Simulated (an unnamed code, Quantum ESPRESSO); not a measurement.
# F-SiC-F chair, 1 layer in a field-effect set-up, part 2 of 7

How rigid are the bands of F-SiC-F chair, 1 layer under field-effect doping?

Quantum ESPRESSO 7.5; plane-wave DFT, PBE, GBRV ultrasoft pseudopotentials; geometry by the unnamed code with PAW datasets.

So far: Starting point; Geometry from the unnamed code.

### 3. Self-consistent run: neutral sheet, no gate

The neutral sheet is the reference for densities and bands.

Level of this step: plane-wave DFT, PBE, GBRV ultrasoft pseudopotentials (Quantum ESPRESSO 7.5).

g0.in

```
&control
  prefix = 'g0'
  outdir = './out'
  pseudo_dir = './pseudo'
  calculation = 'scf'
  tprnfor = .true.
  tefield = .true.
  dipfield = .true.
/
&system
  ibrav = 0
  nat = 4
  ntyp = 3
  ecutwfc = 40
  ecutrho = 200
  occupations = 'smearing'
  smearing = 'fd'
  degauss = 0.004
  edir = 3
  emaxpos = 0.214268
  eopreg = 0.01
  eamp = 0.0
  nbnd = 17
/
&electrons
  conv_thr = 1e-07
  mixing_beta = 0.4
  electron_maxstep = 120
  mixing_mode = 'local-TF'
/
ATOMIC_SPECIES
  F   18.9984  f_pbe_v1.4.uspp.F.UPF
  C   12.0110  c_pbe_v1.2.uspp.F.UPF
  Si  28.0850  si_pbe_v1.uspp.F.UPF
CELL_PARAMETERS angstrom
  3.16707791155307 0.00000000000000 0.00000000000000
  -1.58353895577654 2.74276992716953 -0.00000000000000
  0.00000000000000 -0.00000000000000 25.63333333330000
ATOMIC_POSITIONS crystal
  F   0.666666666667 0.333333333333 0.427891961830
  C   0.666666666667 0.333333333333 0.483854160923
  Si  0.333333333333 0.666666666667 0.506040430090
  F   0.333333333333 0.666666666667 0.568559350957
K_POINTS automatic
  12 12 1 0 0 0
```

The run is started by

```sh
OMP_NUM_THREADS=1 mpirun -n 4 pw.x -nk 4 -in g0.in > g0.out
```

The program printed:

```text
Program PWSCF v.7.5 starts
[citation notice left out]

     Parallel version (MPI & OpenMP), running on       4 processor cores
     Number of MPI processes:                 4
     Threads/MPI process:                     1

     MPI processes distributed on     1 nodes
[...]
Current dimensions of program PWSCF are:
     Max number of different atomic species (ntypx) = 10
     Max number of k-points (npk) =  40000
     Max angular momentum in pseudopotentials (lmaxx) =  4
     Presently no symmetry can be used with electric field

     K-points division:     npool     =       4
     Subspace diagonalization in iterative solution of the eigenvalue problem:
     a serial algorithm will be used

     G-vector sticks info
     --------------------
     sticks:   dense  smooth     PW     G-vecs:    dense   smooth      PW
     Sum         499     385    139                72009    51099   10019

     Using Slab Decomposition

     bravais-lattice index     =            0
     lattice parameter (alat)  =       5.9849  a.u.
     unit-cell volume          =    1502.6222 (a.u.)^3
     number of atoms/cell      =            4
     number of atomic types    =            3
     number of electrons       =        22.00
     number of Kohn-Sham states=           17
     kinetic-energy cutoff     =      40.0000  Ry
     charge density cutoff     =     200.0000  Ry
     scf convergence threshold =      1.0E-07
     mixing beta               =       0.4000
     number of iterations used =            8  local-TF  mixing
     Exchange-correlation= SLA  PW   PBE  PBE
                           (   1   4   3   4   0   0   0)

     celldm(1)=   5.984910  celldm(2)=   0.000000  celldm(3)=   0.000000
     celldm(4)=   0.000000  celldm(5)=   0.000000  celldm(6)=   0.000000

     crystal axes: (cart. coord. in units of alat)
               a(1) = (   1.000000   0.000000   0.000000 )
               a(2) = (  -0.500000   0.866025  -0.000000 )
               a(3) = (   0.000000  -0.000000   8.093686 )

     reciprocal axes: (cart. coord. in units 2 pi/alat)
               b(1) = (  1.000000  0.577350  0.000000 )
               b(2) = ( -0.000000  1.154701  0.000000 )
               b(3) = ( -0.000000  0.000000  0.123553 )

     PseudoPot. # 1 for F  read from file:
     ./pseudo/f_pbe_v1.4.uspp.F.UPF
     Pseudo is Ultrasoft, Zval =  7.0
     Generated by new atomic code, or converted to UPF format
     Using radial grid of  799 points,  4 beta functions with:
                l(1) =   0
                l(2) =   0
                l(3) =   1
                l(4) =   1
     Q(r) pseudized with  8 coefficients,  rinner =    0.950   0.950   0.950

     PseudoPot. # 2 for C  read from file:
     ./pseudo/c_pbe_v1.2.uspp.F.UPF
     Pseudo is Ultrasoft + core correction, Zval =  4.0
     Generated by new atomic code, or converted to UPF format
     Using radial grid of  721 points,  4 beta functions with:
                l(1) =   0
                l(2) =   0
                l(3) =   1
                l(4) =   1
     Q(r) pseudized with  8 coefficients,  rinner =    1.100   1.100   1.100

     PseudoPot. # 3 for Si read from file:
     ./pseudo/si_pbe_v1.uspp.F.UPF
     Pseudo is Ultrasoft + core correction, Zval =  4.0
     Generated by new atomic code, or converted to UPF format
     Using radial grid of  899 points,  6 beta functions with:
                l(1) =   0
                l(2) =   0
                l(3) =   1
                l(4) =   1
                l(5) =   2
                l(6) =   2
     Q(r) pseudized with  8 coefficients,  rinner =    0.900   0.900   0.900
                                                       0.900   0.900

     atomic species   valence    mass     pseudopotential
     F                 7.00    18.99840     F ( 1.00)
     C                 4.00    12.01100     C ( 1.00)
     Si                4.00    28.08500     Si( 1.00)

     No symmetry found

   Cartesian axes

     site n.     atom                  positions (alat units)
         1        F      tau(   1) = (   0.5000000   0.2886751   3.4632231  )
         2        C      tau(   2) = (   0.5000000   0.2886751   3.9161635  )
         3        Si     tau(   3) = (  -0.0000000   0.5773503   4.0957322  )
         4        F      tau(   4) = (  -0.0000000   0.5773503   4.6017407  )

     number of k points=    74  Fermi-Dirac smearing, width (Ry)=  0.0040
                       cart. coord. in units 2pi/alat
        k(    1) = (   0.0000000   0.0000000   0.0000000), wk =   0.0138889
        k(    2) = (   0.0000000   0.0962250   0.0000000), wk =   0.0277778
        k(    3) = (   0.0000000   0.1924501   0.0000000), wk =   0.0277778
        k(    4) = (   0.0000000   0.2886751   0.0000000), wk =   0.0277778
        k(    5) = (   0.0000000   0.3849002   0.0000000), wk =   0.0277778
        k(    6) = (   0.0000000   0.4811252   0.0000000), wk =   0.0277778
        k(    7) = (   0.0000000  -0.5773503   0.0000000), wk =   0.0138889
        k(    8) = (   0.0833333   0.0481125   0.0000000), wk =   0.0277778
        k(    9) = (   0.0833333   0.1443376   0.0000000), wk =   0.0277778
        k(   10) = (   0.0833333   0.2405626   0.0000000), wk =   0.0277778
[...]
k(   74) = (  -0.5000000  -0.8660254   0.0000000), wk =   0.0138889

     Dense  grid:    72009 G-vectors     FFT dimensions: (  27,  27, 225)

     Smooth grid:    51099 G-vectors     FFT dimensions: (  25,  25, 200)

     Initial potential from superposition of free atoms

     starting charge      21.9993, renormalised to      22.0000

     negative rho (up, down):  7.916E-04 0.000E+00

     Adding external electric field

     Computed dipole along edir(3) :
        Dipole                0.0003 Ry au,          0.0007 Debye
        Dipole field          0.0000 Ry au,

        Potential amp.       -0.0002 Ry
        Total length         47.9556 bohr

     Starting wfcs are   16 randomized atomic wfcs +    1 random wfcs

     Self-consistent Calculation

     iteration #  1     ecut=    40.00 Ry     beta= 0.40
     Davidson diagonalization with overlap
     ethr =  1.00E-02,  avg # of iterations =  7.2

     negative rho (up, down):  6.199E-05 0.000E+00

     Adding external electric field

     Computed dipole along edir(3) :
[...]
Dipole               -0.1076 Ry au,         -0.2735 Debye
[...]
total energy              =    -118.38794611 Ry
     estimated scf accuracy    <       0.00039014 Ry

     iteration #  6     ecut=    40.00 Ry     beta= 0.40
[...]
negative rho (up, down):  2.254E-05 0.000E+00

[...]
Dipole               -0.1016 Ry au,         -0.2583 Debye
[...]
total energy              =    -118.38796088 Ry
     estimated scf accuracy    <       0.00025507 Ry

     iteration #  7     ecut=    40.00 Ry     beta= 0.40
[...]
negative rho (up, down):  3.862E-04 0.000E+00

[...]
Dipole               -0.0813 Ry au,         -0.2066 Debye
[...]
total energy              =    -118.38791938 Ry
     estimated scf accuracy    <       0.00019436 Ry

     iteration #  8     ecut=    40.00 Ry     beta= 0.40
[...]
negative rho (up, down):  5.759E-04 0.000E+00

[...]
Dipole               -0.0354 Ry au,         -0.0900 Debye
[...]
total energy              =    -118.38788612 Ry
     estimated scf accuracy    <       0.00010680 Ry

     iteration #  9     ecut=    40.00 Ry     beta= 0.40
[...]
negative rho (up, down):  5.836E-04 0.000E+00

[...]
Dipole               -0.0255 Ry au,         -0.0647 Debye
[...]
total energy              =    -118.38789329 Ry
     estimated scf accuracy    <       0.00003048 Ry

     iteration # 10     ecut=    40.00 Ry     beta= 0.40
[...]
negative rho (up, down):  4.604E-04 0.000E+00

[...]
Dipole               -0.0207 Ry au,         -0.0525 Debye
[...]
total energy              =    -118.38788426 Ry
     estimated scf accuracy    <       0.00002578 Ry

     iteration # 11     ecut=    40.00 Ry     beta= 0.40
[...]
negative rho (up, down):  6.308E-04 0.000E+00

[...]
Dipole               -0.0118 Ry au,         -0.0300 Debye
[...]
total energy              =    -118.38788851 Ry
     estimated scf accuracy    <       0.00001541 Ry

     iteration # 12     ecut=    40.00 Ry     beta= 0.40
[...]
negative rho (up, down):  7.431E-04 0.000E+00

[...]
Dipole               -0.0098 Ry au,         -0.0250 Debye
[...]
total energy              =    -118.38788775 Ry
     estimated scf accuracy    <       0.00000580 Ry

     iteration # 13     ecut=    40.00 Ry     beta= 0.40
[...]
negative rho (up, down):  8.596E-04 0.000E+00

[...]
Dipole               -0.0085 Ry au,         -0.0217 Debye
[...]
total energy              =    -118.38789030 Ry
     estimated scf accuracy    <       0.00000193 Ry

     iteration # 14     ecut=    40.00 Ry     beta= 0.40
[...]
negative rho (up, down):  8.496E-04 0.000E+00

[...]
Dipole               -0.0091 Ry au,         -0.0230 Debye
[...]
total energy              =    -118.38789028 Ry
     estimated scf accuracy    <       0.00000060 Ry

     iteration # 15     ecut=    40.00 Ry     beta= 0.40
[...]
negative rho (up, down):  8.096E-04 0.000E+00

[...]
Dipole               -0.0096 Ry au,         -0.0243 Debye
[...]
total energy              =    -118.38789032 Ry
     estimated scf accuracy    <       0.00000021 Ry

     iteration # 16     ecut=    40.00 Ry     beta= 0.40
[...]
negative rho (up, down):  8.068E-04 0.000E+00

[...]
Dipole               -0.0095 Ry au,         -0.0240 Debye
[...]
End of self-consistent calculation

          k = 0.0000 0.0000 0.0000 (  6337 PWs)   bands (ev):

   -29.3449 -29.1669 -18.0644 -12.5227 -10.5506  -9.5084  -9.5084  -9.1137
    -9.1137  -5.1253  -5.1253  -3.1816   0.5849   1.9166   2.1649   2.2025
     2.2025

          k = 0.0000 0.0962 0.0000 (  6323 PWs)   bands (ev):

   -29.3321 -29.1573 -17.9790 -12.5088 -10.5763  -9.6876  -9.5553  -9.1531
    -9.1241  -5.5181  -5.2216  -2.9248   0.8055   1.9484   2.0922   2.3204
     2.5155

          k = 0.0000 0.1925 0.0000 (  6391 PWs)   bands (ev):

   -29.2968 -29.1310 -17.7265 -12.4813 -10.6635 -10.1572  -9.6793  -9.2581
    -9.1558  -6.3208  -5.4535  -2.4105   0.9029   1.9587   2.5550   2.7204
     2.9629

          k = 0.0000 0.2887 0.0000 (  6392 PWs)   bands (ev):

   -29.2481 -29.0948 -17.3209 -12.4980 -10.9497 -10.6307  -9.8413  -9.3868
    -9.2035  -7.1268  -5.7156  -1.8888   0.5203   2.5925   3.2795   3.3939
     3.7149

          k = 0.0000 0.3849 0.0000 (  6398 PWs)   bands (ev):

   -29.1988 -29.0585 -16.7978 -12.7220 -11.4442 -10.8090  -9.9971  -9.4997
    -9.2539  -7.7508  -5.9337  -1.5516   0.3645   2.9581   4.1535   4.2847
     4.5313

          k = 0.0000 0.4811 0.0000 (  6414 PWs)   bands (ev):

   -29.1623 -29.0319 -16.2576 -13.2263 -11.6515 -10.9141 -10.1078  -9.5758
    -9.2916  -8.1292  -6.0728  -1.4761   0.5878   2.5102   5.0209   5.3997
     5.5471

[...]
the Fermi energy is    -4.1242 ev

!    total energy              =    -118.38789032 Ry
     estimated scf accuracy    <       0.00000003 Ry
     smearing contrib. (-TS)   =      -0.00000000 Ry
     internal energy E=F+TS    =    -118.38789032 Ry

     The total energy is F=E-TS. E is the sum of the following terms:
     one-electron contribution =   -1060.49783188 Ry
     hartree contribution      =     535.17722500 Ry
     xc contribution           =     -26.66333506 Ry
     ewald contribution        =     433.59605087 Ry
     electric field correction =       0.00000075 Ry

     convergence has been achieved in  16 iterations

     negative rho (up, down):  8.068E-04 0.000E+00

     Forces acting on atoms (cartesian axes, Ry/au):

     atom    1 type  1   force =     0.00000002   -0.00000003   -0.00735242
     atom    2 type  2   force =    -0.00000001    0.00000003    0.00707622
     atom    3 type  3   force =     0.00000000   -0.00000001   -0.00556546
     atom    4 type  1   force =    -0.00000001    0.00000001    0.00584166

     Total force =     0.013009     Total SCF correction =     0.000394

[...]
=------------------------------------------------------------------------------=
   JOB DONE.
=------------------------------------------------------------------------------=
[key lines of the parts left out:]
Dipole field         -0.0001 Ry au,
```

Read from the output:

```
free energy                          : -1610.7493 eV
Fermi energy                         : -4.124 eV
dipole along the normal              : -0.004997 e·Å
valence top, on the run's zero       : -5.125 eV
conduction bottom, on the run's zero : -3.182 eV
gap by band count                    : 1.944 eV
```

The run needed 16 iterations to bring the estimated error under 1e-07 Ry.

### 4. Valence density

The density shows how far the electrons spill into the vacuum.

g0.rho.in

```
&inputpp
  prefix = 'g0'
  outdir = './out'
  filplot = 'g0.rho.dat'
  plot_num = 0
/
```

The run is started by

```sh
OMP_NUM_THREADS=1 mpirun -n 4 pp.x -in g0.rho.in > g0.rho.out
```

The program printed:

```text
[banner, memory and clock lines left out]
Program POST-PROC v.7.5 starts

          URL

     ./out/g0.save/

     IMPORTANT: XC functional enforced from input :
     Exchange-correlation= PBE
                           (   1   4   3   4   0   0   0)
     Any further DFT definition will be discarded
     Please, verify this is what you really want

     negative rho (up, down):  8.068E-04 0.000E+00

     Adding external electric field

     Computed dipole along edir(3) :
        Dipole               -0.0095 Ry au,         -0.0240 Debye
        Dipole field         -0.0001 Ry au,

        Potential amp.        0.0076 Ry
        Total length         47.9556 bohr

     Calling punch_plot, plot_num =   0
     Writing data to file  g0.rho.dat
     Message from routine chdens:
     namelist plot not found or invalid, exiting
```

Numbers from this step:

```
electrons by integration : 22.00 e
```

Mean over planes. Valence density, planar mean against z:

```csv
z (Å),"valence density, planar mean (e/Å³)"
8.5,5.5e-5
9.0,4.3e-4
9.5,0.00372
10.0,0.0340
10.5,0.332
11.0,1.04
11.5,0.331
12.0,0.345
12.5,0.613
13.0,0.429
13.5,0.193
14.0,0.315
14.5,0.993
15.0,0.406
15.5,0.0427
16.0,0.00486
16.5,5.8e-4
17.0,7.5e-5
```

Valence density in the ca plane at fractional y = 0.333, with atoms of F and C within 0.2 Å of it. It is the smooth field of the valence electrons, not physical close to the nuclei.

Ten steps, logarithmic in the rise over the least value, from '0' (0 e/Å³) to '9' (12 e/Å³), each cell a mean:
```
00000000000000013443344321110000000000000000
00000000000000036885555421000000000000000000
00000000000000037996555421000000000000000000
00000000000000025875455421000000000000000000
00000000000000012432344321111000000000000000
00000000000000000111123221221100000000000000
00000000000000000000122222222100000000000000
00000000000000000111233321121100000000000000
```
Columns run along c (16.0 Å, from fractional 0.18 to 0.81 of the cell), rows up along a (3.2 Å). Atoms in or near the plane, at fractional coordinates: F at (0.43, 0.67), C at (0.48, 0.67).

### 5. Electrostatic potential

The neutral sheet's potential is written as the reference.

g0.pot.in

```
&inputpp
  prefix = 'g0'
  outdir = './out'
  filplot = 'g0.pot.dat'
  plot_num = 11
/
```

The run is started by

```sh
OMP_NUM_THREADS=1 mpirun -n 4 pp.x -in g0.pot.in > g0.pot.out
```

[end of part 2 of 7]

[Logs are printed without paths, hosts, clocks, repeated set-up lines and the standing remarks that a program may print on its own settings, such as how far it seeks lower states.]

[Hosts, paths, dates, database ids (printed as entryN), source tags and the programs' standing remarks are cut or masked in the printed files.]

[Maps of the electrostatic potential energy from the unnamed code leave out the sawtooth potential of an applied field or a dipole correction, so their vacuum need not be flat; planar profiles and work functions include it.]
